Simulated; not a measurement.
# Calculated records

Some values are withheld and marked by numbers in brackets.

**Vibrations at V_Al-H4 in AlP (F-43m)**

The cell holds 67 atoms: 31 Al, 32 P and 4 H. Cell: a = 11.014 Å, b = 11.014 Å, c = 11.014 Å, α = 90.0°, β = 90.0°, γ = 90.0°. It derives from AlP (space group F-43m). Nearest the centre at fractional (0.500, 0.500, 0.500): H64 at 1.22 Å, H66 at 1.22 Å, H67 at 1.23 Å, H65 at 1.23 Å, P8 at 2.64 Å, P46 at 2.64 Å, P53 at 2.64 Å, P31 at 2.64 Å. The cell carries charge +1.

| Item | Value |
| --- | --- |
| method | plane-wave PAW DFT, PBE; finite-displacement force constants among the atoms nearest to a defect, the others at rest |
| program | unnamed code |
| settings | cutoff 420 eV, 1×1×1 k-mesh, smearing width 0.01 eV, host energy dense -647.222 eV/atom, host miss at planned k 0.0498589 eV/atom, planned k 1x1x1 Gamma-centred, sites displaced 14, cell from the host's, relaxed in a run of its own |
| cost | 1 run, 6.4 min in all on 4 threads of Arm Neoverse V2, shared host (the runs of this entry) |
| notes | One k-point samples the zone, so gaps and level spacings can miss the band edges. Limits: harmonic modes at zero temperature, the far atoms held, one cell of 67 atoms sampled at the zone centre, and PBE’s own bond lengths, which move frequencies by a few per cent. |
| atoms displaced | 14 |
| highest modes | [1] |
| highest mode lies on | [2] |

Fill in the bracketed values.

[1] highest modes (Al31P32H4 (V_Al-H4)): 2412, 2397 (3 modes), 612, 610 cm⁻¹. The highest mode among the displaced atoms lies at 2412 cm⁻¹, with a share of 0.97 on 4 H atoms.
[2] highest mode lies on (Al31P32H4 (V_Al-H4)): 4 H atoms, share 0.97. The highest mode among the displaced atoms lies at 2412 cm⁻¹, with a share of 0.97 on 4 H atoms.

[Hosts, paths, dates, database ids (printed as entryN), source tags and the programs' standing remarks are cut or masked in the printed files.]
